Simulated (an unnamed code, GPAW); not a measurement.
# 2H-VOSe under W2COS MXene, AA' in an electric field, part 2 of 3

Aim: the dipole that a field along the normal induces in 2H-VOSe under W2COS MXene, AA'.

GPAW 26.7.0 and the unnamed code; unnamed-code plane waves; layer without images along its normal, relaxation of atoms and in-plane cell, with D3(BJ) dispersion; PAW set soft_1 (the session's first sound run).

So far. Step 2 (Relaxing the atoms): The relaxation lowered the energy of the cell by 0.631 eV.

### 3. Plane waves, PBE

The work function is the vacuum plateau of the electrostatic potential less the Fermi level; a dipole layer lets the two faces have plateaus of their own.

This step: GPAW, PAW setups; slab in vacuum (GPAW 26.7.0).

The cell differs from the one that the last finished run ended in (c 46.210 → 26.359 Å).

Contents of run.py:

```python
import json
import numpy as np
from ase import Atoms
from gpaw import GPAW, PW

slab = Atoms(
    ['Se', 'V', 'O', 'S', 'W', 'C', 'W', 'O'],
    positions=[
        [0.00000, 1.79329, 8.00000],
        [0.00000, -0.00000, 9.75722],
        [0.00000, 1.79329, 10.64864],
        [0.00000, -0.00000, 13.32103],
        [1.55303, 0.89664, 14.99031],
        [0.00000, 1.79329, 16.12942],
        [0.00000, -0.00000, 17.21935],
        [1.55303, 0.89664, 18.35864]],
    cell=[[3.10606, 0.0, -0.0], [-1.55303, 2.68993, -0.0], [-0.0, -0.0, 26.3586]],
    pbc=[True, True, False],
    magmoms=[0.0, 1.0, 0.0, 0.0, 0.0, 0.0, 0.0, 0.0])

slab.calc = GPAW(mode=PW(500), xc='PBE', kpts={'size': (12, 12, 1), 'gamma': True},
                 occupations={'name': 'fermi-dirac', 'width': 0.05}, nbands='160%',
                 convergence={'density': 1e-05}, maxiter=200,
                 poissonsolver={'dipolelayer': 'xy'},
                 symmetry={'tolerance': 1e-3}, txt='slab.txt')
result = {}
energy = slab.get_potential_energy()
fermi = slab.calc.get_fermi_level()
v = slab.calc.get_electrostatic_potential().mean((0, 1)) - fermi
n = slab.calc.get_pseudo_density().mean((0, 1))
L = slab.cell[2, 2]
z = np.arange(len(v)) * L / len(v)
low, high = slab.positions[:, 2].min(), slab.positions[:, 2].max()
below, above = np.interp([low - 5.8, high + 5.8], z, v)
slopes = [np.interp(x, z, np.gradient(v, z)) for x in (low - 5.8, high + 5.8)]
eps = np.array([[slab.calc.get_eigenvalues(k, s) for k in range(len(slab.calc.get_ibz_k_points()))]
                for s in range(slab.calc.get_number_of_spins())]) - fermi
top, bottom = eps[eps < 0].max(), eps[eps > 0].min()
dipole = slab.get_dipole_moment()[2]
print(f'energy {energy:.4f} eV, Fermi level {fermi:.4f} eV, dipole {dipole:.5f} e A')
print(f'potential 5.8 A off the faces, from the Fermi level: lower {below:.4f} eV, upper {above:.4f} eV')
print(f'slope of the potential there: lower {slopes[0]:.5f}, upper {slopes[1]:.5f} eV/A')
print(f'nearest levels on the mesh: {top:.4f} and {bottom:.4f} eV')
print('magnetic moment', round(slab.get_magnetic_moment(), 3))
result.update(energy=energy, fermi=fermi, dipole=dipole, below=below, above=above, slopes=slopes, edges=[top, bottom],
              z=z.tolist(), v=v.tolist(), n=n.tolist(), positions=slab.positions.tolist(),
              forces=slab.get_forces(apply_constraint=False).tolist(), moments=slab.get_magnetic_moments().tolist())
json.dump(result, open('result.json', 'w'))
```

Started as:

```bash
$ OMP_NUM_THREADS=1 OPENBLAS_NUM_THREADS=1 python run.py
```

Log:

```text
energy -64.5832 eV, Fermi level 2.1018 eV, dipole -0.03970 e A
potential 5.8 A off the faces, from the Fermi level: lower 4.8882 eV, upper 5.7441 eV
slope of the potential there: lower -0.00066, upper 0.00021 eV/A
nearest levels on the mesh: -0.0104 and 0.0119 eV
magnetic moment 0.621
```

Numbers from this step:

* dipole along the normal: -0.03970 e·Å
* levels nearest the Fermi level on the mesh: -0.01042, 0.01187 eV from the Fermi level
* upper work function: 5.744 eV
* lower work function: 4.888 eV
* site moments: -0.03911, 0.5423, 0.02666, -1.81e-4, 0.001057, -2.56e-4, 6.44e-4, -3.14e-4 μB
* sum of the site moments: 0.5308 μB

The electrostatic potential energy of an electron (without an applied field's), less the Fermi level, planar mean oscillates, so the rows of the table below give means over windows of 1 Å about each position, cut where the curve ends. Its maxima inside the range that stand out by 2 % of the span (Å: eV): 8.8: -3.94, 10.3: -10.9, 11.8: 4.51, 14.0: -6.30, 15.7: -12.3, 16.5: -13.2, 18.0: -10.4. Its minima: 8.0: -24.1, 9.8: -16.1, 10.5: -12.3, 13.4: -20.4, 15.0: -26.3, 16.1: -15.4, 17.2: -26.7, 18.3: -11.9.

The electrostatic potential energy of an electron (without an applied field's), less the Fermi level, planar mean by z; means over each step:

```csv
z (Å),"electrostatic potential energy of an electron (without an applied field's), less the Fermi level, planar mean (eV)"
0,5.05
1,4.89
2,4.89
3,4.89
4,4.89
5,4.88
6,4.66
7,0.512
8,-17.4
9,-6.78
10,-13.5
11,-3.39
12,3.69
13,-11.0
14,-9.87
15,-21.9
16,-13.9
17,-21.5
18,-12.8
19,1.58
20,5.63
21,5.74
22,5.74
23,5.74
24,5.74
25,5.74
26,5.68
```

The pseudo valence density, planar mean oscillates, so the rows of the table below give means over windows of 1 Å about each position, cut where the curve ends. Its maxima inside the range that stand out by 2 % of the span (Å: e/Å³): 7.5: 0.416, 8.5: 0.490, 9.8: 1.83, 13.7: 0.522, 15.1: 1.57, 17.1: 1.56, 18.3: 0.911. Its minima: 7.9: 0.249, 9.0: 0.376, 11.9: 0.0527, 14.1: 0.475, 16.0: 0.678, 17.9: 0.726.

Table of pseudo valence density, planar mean by z; means over each step:

```csv
z (Å),"pseudo valence density, planar mean (e/Å³)"
4,2.9e-5
5,5.8e-4
6,0.0118
7,0.178
8,0.365
9,0.555
10,1.32
11,0.543
12,0.0929
13,0.378
14,0.522
15,1.22
16,0.710
17,1.20
18,0.858
19,0.296
20,0.00837
21,2.2e-4
22,8.9e-6
```

Site moment by atom:

```csv
atom,site moment (μB)
Se1,-0.039
V2,0.542
O3,0.027
S4,0.000
W5,0.001
C6,0.000
W7,0.001
O8,0.000
```

Force by atom:

```csv
atom,x (eV/Å),y (eV/Å),z (eV/Å),size
Se1,0.000,0.000,-0.191,0.191
V2,0.000,0.000,-0.180,0.180
O3,0.000,0.000,0.188,0.188
S4,0.000,0.000,-0.041,0.041
W5,0.000,0.000,0.012,0.012
C6,0.000,0.000,0.029,0.029
W7,0.000,0.000,0.141,0.141
O8,0.000,0.000,0.085,0.085
```

The potential is flat to 6.6e-4 eV/Å where it is read, so the vacuum is wide enough. The geometry is the other program's minimum (found with a dispersion term); here the largest force on a free atom is 0.19 eV/Å.

### 4. Field on

A uniform field along the normal polarises the slab; the atoms stay fixed, so this is the electronic response alone.

Changes to run.py since step 3:

```diff
@@ -4,2 +4,3 @@
 from gpaw import GPAW, PW
+from gpaw.external import ConstantElectricField
 
@@ -24,2 +25,3 @@
                  poissonsolver={'dipolelayer': 'xy'},
+                 external=ConstantElectricField(-0.2, [0, 0, 1]),
                  symmetry={'tolerance': 1e-3}, txt='slab.txt')
```

Log:

```text
energy -64.6023 eV, Fermi level 2.1439 eV, dipole -0.15018 e A
potential 5.8 A off the faces, from the Fermi level: lower 3.6173 eV, upper 6.8705 eV
slope of the potential there: lower -0.00066, upper 0.00022 eV/A
nearest levels on the mesh: -0.0002 and 0.0215 eV
magnetic moment 0.631
```

This step gave:

```yaml
dipole_along_the_normal: -0.1502 e·Å
levels_nearest_the_fermi_level_on_the_mesh: -2.02e-4, 0.02149 eV from the Fermi level
site_moments: -0.04012, 0.5533, 0.02696, -2.74e-4, 7.20e-4, -2.87e-4, 1.82e-4, -3.78e-4 μB
sum_of_the_site_moments: 0.5401 μB
potential_below_the_slab_the_applied_field_s_own_ramp_left_out: 3.617 eV from the Fermi level
potential_above_the_slab_the_applied_field_s_own_ramp_left_out: 6.871 eV from the Fermi level
```

The electrostatic potential energy of an electron (without an applied field's), less the Fermi level, planar mean oscillates, so the rows of the table below give means over windows of 1 Å about each position, cut where the curve ends. Its maxima inside the range that stand out by 2 % of the span (Å: eV): 8.8: -4.80, 10.4: -11.5, 11.8: 4.23, 14.0: -6.14, 15.7: -11.8, 16.5: -12.6, 18.0: -9.46, 25.0: 6.87. Its minima: 8.0: -25.1, 9.8: -16.8, 10.5: -12.8, 13.4: -20.4, 15.0: -26.0, 16.1: -14.8, 17.2: -25.9, 18.3: -10.9.

Electrostatic potential energy of an electron (without an applied field's), less the Fermi level, planar mean against z; means over each step:

z (Å), electrostatic potential energy of an electron (without an applied field's), less the Fermi level, planar mean (eV) and a bar from the least value:
```
        0        4.2 ###########################
        1        3.6 ###########################
        2        3.6 ###########################
        3        3.6 ###########################
        4        3.6 ###########################
        5        3.6 ###########################
        6        3.4 ##########################
        7       -0.7 ######################
        8      -18.4 ###
        9       -7.6 ###############
       10      -14.1 ########
       11       -3.8 ###################
       12        3.4 ##########################
       13      -11.0 ###########
       14       -9.7 ############
       15      -21.5 
       16      -13.4 #########
       17      -20.7 #
       18      -11.9 ##########
       19        2.7 ##########################
       20        6.8 ##############################
       21        6.9 ##############################
       22        6.9 ##############################
       23        6.9 ##############################
       24        6.9 ##############################
       25        6.9 ##############################
       26        6.6 ##############################
```

Site moment by atom:

```csv
atom,site moment (μB)
Se1,-0.040
V2,0.553
O3,0.027
S4,0.000
W5,0.001
C6,0.000
W7,0.000
O8,0.000
```

Force by atom:

```csv
atom,x (eV/Å),y (eV/Å),z (eV/Å),size
Se1,0.000,0.000,-0.204,0.204
V2,0.000,0.000,-0.175,0.175
O3,0.000,0.000,0.197,0.197
S4,0.000,0.000,-0.043,0.043
W5,0.000,0.000,0.025,0.025
C6,0.000,0.000,0.037,0.037
W7,0.000,0.000,0.064,0.064
O8,0.000,0.000,0.145,0.145
```

The dipole is now -0.150 e Å, against -0.040 in the run without a field.

### 5. In a field

Changes to run.py since step 4:

```diff
@@ -25,3 +25,3 @@
                  poissonsolver={'dipolelayer': 'xy'},
-                 external=ConstantElectricField(-0.2, [0, 0, 1]),
+                 external=ConstantElectricField(-0.1, [0, 0, 1]),
                  symmetry={'tolerance': 1e-3}, txt='slab.txt')
```

Log:

```text
energy -64.5900 eV, Fermi level 2.1232 eV, dipole -0.09483 e A
potential 5.8 A off the faces, from the Fermi level: lower 4.2522 eV, upper 6.3067 eV
slope of the potential there: lower -0.00067, upper 0.00022 eV/A
nearest levels on the mesh: -0.0076 and 0.0057 eV
magnetic moment 0.626
```

This step gave:

```yaml
dipole_along_the_normal: -0.09483 e·Å
levels_nearest_the_fermi_level_on_the_mesh: -0.007622, 0.005678 eV from the Fermi level
site_moments: -0.03961, 0.5478, 0.02681, -2.29e-4, 8.84e-4, -2.75e-4, 4.31e-4, -3.46e-4 μB
sum_of_the_site_moments: 0.5355 μB
potential_below_the_slab_the_applied_field_s_own_ramp_left_out: 4.252 eV from the Fermi level
potential_above_the_slab_the_applied_field_s_own_ramp_left_out: 6.307 eV from the Fermi level
```

Electrostatic potential energy of an electron (without an applied field's), less the Fermi level, planar mean against z:

z (Å), electrostatic potential energy of an electron (without an applied field's), less the Fermi level, planar mean (eV) and a bar from the least value:
```
      0.0        5.3 #############################
      0.5        4.3 ############################
      1.0        4.3 ############################
      1.5        4.3 ############################
      2.0        4.3 ############################
      2.5        4.3 ############################
      3.0        4.3 ############################
      3.5        4.3 ############################
      4.0        4.3 ############################
      4.5        4.2 ############################
      5.0        4.2 ############################
      5.5        4.2 ############################
      6.0        4.1 ############################
      6.5        3.6 ###########################
      7.0        1.1 #########################
      7.5       -8.7 ################
      8.0      -24.6 #
      8.5       -9.7 ###############
      9.0       -4.8 ####################
      9.5      -13.6 ############
     10.0      -14.3 ###########
     10.5      -12.2 #############
     11.0       -2.2 ######################
     11.5        3.9 ############################
     12.0        4.1 ############################
     12.5        0.9 #########################
     13.0      -11.6 #############
     13.5      -17.5 ########
     14.0       -6.3 ##################
     14.5      -14.5 ###########
     15.0      -26.1 
     15.5      -15.4 ##########
     16.0      -14.2 ###########
     16.5      -13.1 ############
     17.0      -23.5 ##
     17.5      -21.3 ####
     18.0       -9.9 ###############
     18.5       -7.7 #################
     19.0        3.8 ############################
     19.5        5.9 ##############################
     20.0        6.2 ##############################
     20.5        6.3 ##############################
     21.0        6.3 ##############################
     21.5        6.3 ##############################
     22.0        6.3 ##############################
     22.5        6.3 ##############################
     23.0        6.3 ##############################
     23.5        6.3 ##############################
     24.0        6.3 ##############################
     24.5        6.3 ##############################
     25.0        6.3 ##############################
     25.5        6.3 ##############################
     26.0        6.2 ##############################
```

Force by atom:

```csv
atom,x (eV/Å),y (eV/Å),z (eV/Å),size
Se1,0.000,0.000,-0.197,0.197
V2,0.000,0.000,-0.177,0.177
O3,0.000,0.000,0.193,0.193
S4,0.000,0.000,-0.042,0.042
W5,0.000,0.000,0.018,0.018
C6,0.000,0.000,0.033,0.033
W7,0.000,0.000,0.103,0.103
O8,0.000,0.000,0.115,0.115
```

The dipole is now -0.0948 e Å, against -0.040 in the run without a field.

### 6. In a field

Changes to run.py since step 5:

```diff
@@ -25,3 +25,3 @@
                  poissonsolver={'dipolelayer': 'xy'},
-                 external=ConstantElectricField(-0.1, [0, 0, 1]),
+                 external=ConstantElectricField(-0.05, [0, 0, 1]),
                  symmetry={'tolerance': 1e-3}, txt='slab.txt')
```

Log:

```text
energy -64.5860 eV, Fermi level 2.1127 eV, dipole -0.06716 e A
potential 5.8 A off the faces, from the Fermi level: lower 4.5699 eV, upper 6.0251 eV
slope of the potential there: lower -0.00064, upper 0.00022 eV/A
nearest levels on the mesh: -0.0090 and 0.0086 eV
magnetic moment 0.623
```

### 7. In a field

Changes to run.py since step 6:

```diff
@@ -25,3 +25,3 @@
                  poissonsolver={'dipolelayer': 'xy'},
-                 external=ConstantElectricField(-0.05, [0, 0, 1]),
+                 external=ConstantElectricField(0.05, [0, 0, 1]),
                  symmetry={'tolerance': 1e-3}, txt='slab.txt')
```

Log:

```text
energy -64.5820 eV, Fermi level 2.0908 eV, dipole -0.01181 e A
potential 5.8 A off the faces, from the Fermi level: lower 5.2065 eV, upper 5.4631 eV
slope of the potential there: lower -0.00066, upper 0.00022 eV/A
nearest levels on the mesh: -0.0118 and 0.0150 eV
magnetic moment 0.618
```

### 8. In a field

Changes to run.py since step 7:

```diff
@@ -25,3 +25,3 @@
                  poissonsolver={'dipolelayer': 'xy'},
-                 external=ConstantElectricField(0.05, [0, 0, 1]),
+                 external=ConstantElectricField(0.1, [0, 0, 1]),
                  symmetry={'tolerance': 1e-3}, txt='slab.txt')
```

Log:

```text
energy -64.5821 eV, Fermi level 2.0799 eV, dipole 0.01593 e A
potential 5.8 A off the faces, from the Fermi level: lower 5.5258 eV, upper 5.1817 eV
slope of the potential there: lower -0.00066, upper 0.00022 eV/A
nearest levels on the mesh: -0.0129 and 0.0164 eV
magnetic moment 0.616
```

The dipole is now 0.0159 e Å, against -0.040 in the run without a field.

### 9. In a field

Changes to run.py since step 8:

```diff
@@ -25,3 +25,3 @@
                  poissonsolver={'dipolelayer': 'xy'},
-                 external=ConstantElectricField(0.1, [0, 0, 1]),
+                 external=ConstantElectricField(0.2, [0, 0, 1]),
                  symmetry={'tolerance': 1e-3}, txt='slab.txt')
```

Log:

```text
energy -64.5864 eV, Fermi level 2.0568 eV, dipole 0.07122 e A
potential 5.8 A off the faces, from the Fermi level: lower 6.1638 eV, upper 4.6223 eV
slope of the potential there: lower -0.00067, upper 0.00021 eV/A
nearest levels on the mesh: -0.0159 and 0.0145 eV
magnetic moment 0.611
```

The dipole is now 0.0712 e Å, against -0.040 in the run without a field.

(Continued in part 3 of 3.)

[Logs are printed without paths, hosts, clocks, repeated set-up lines and the standing remarks that a program may print on its own settings, such as how far it seeks lower states.]

[Hosts, paths, dates, database ids (printed as entryN), source tags and the programs' standing remarks are cut or masked in the printed files.]
